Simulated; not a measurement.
Records of electronic-structure calculations. Some values are withheld and marked by numbers in brackets.

```
! title: How Al(111) screens a field
! method: plane-wave DFT, PBE, built-in PAW (and 1 further level or step)
! program: unnamed code
! settings of one run: cutoff 420 eV, 24×24×1 k-mesh, smearing width 0.1 eV, metal Al, face 111, 9 layers
! cost: 10 runs, 85 s in all on 2 threads of AMD EPYC 9R45, shared host (the runs of this entry)
! notes: The program’s warnings: xc potential rough in thin density. The atoms are held at bulk positions with the tabulated experimental lattice constant.
! work function: 4.06 eV
! image plane, upper face: [1]
! induced electrons on the upper face over ε₀E: -0.996
! equivalent conductor thickness p/(ε₀AE): 22.1 Å
! inner field over outer field: 3.3e-4
CELL_PARAMETERS angstrom
2.86378 0.00000 0.00000
1.43189 2.48011 0.00000
0.00000 0.00000 36.70615
ATOMIC_POSITIONS crystal
Al 0.33333 0.33333 0.24519
Al 0.66667 0.66667 0.30889
Al 0.00000 0.00000 0.37260
Al 0.33333 0.33333 0.43630
Al 0.66667 0.66667 0.50000
Al 0.00000 0.00000 0.56370
Al 0.33333 0.33333 0.62740
Al 0.66667 0.66667 0.69111
Al 0.00000 0.00000 0.75481
```

Q: Give the missing entries.

[1] image plane, upper face (Al(111)): 1.76 Å. The induced charge has its centre 1.76 Å outside the outermost atoms; this is the plane from which a capacitor's gap or an image potential counts.

[Logs are printed without paths, hosts, clocks, repeated set-up lines and the standing remarks that a program may print on its own settings, such as how far it seeks lower states.]

[Hosts, paths, dates, database ids (printed as entryN), source tags and the programs' standing remarks are cut or masked in the printed files.]

[Maps of the electrostatic potential energy from the program leave out the sawtooth potential of an applied field or a dipole correction, so their vacuum need not be flat; planar profiles and work functions include it.]
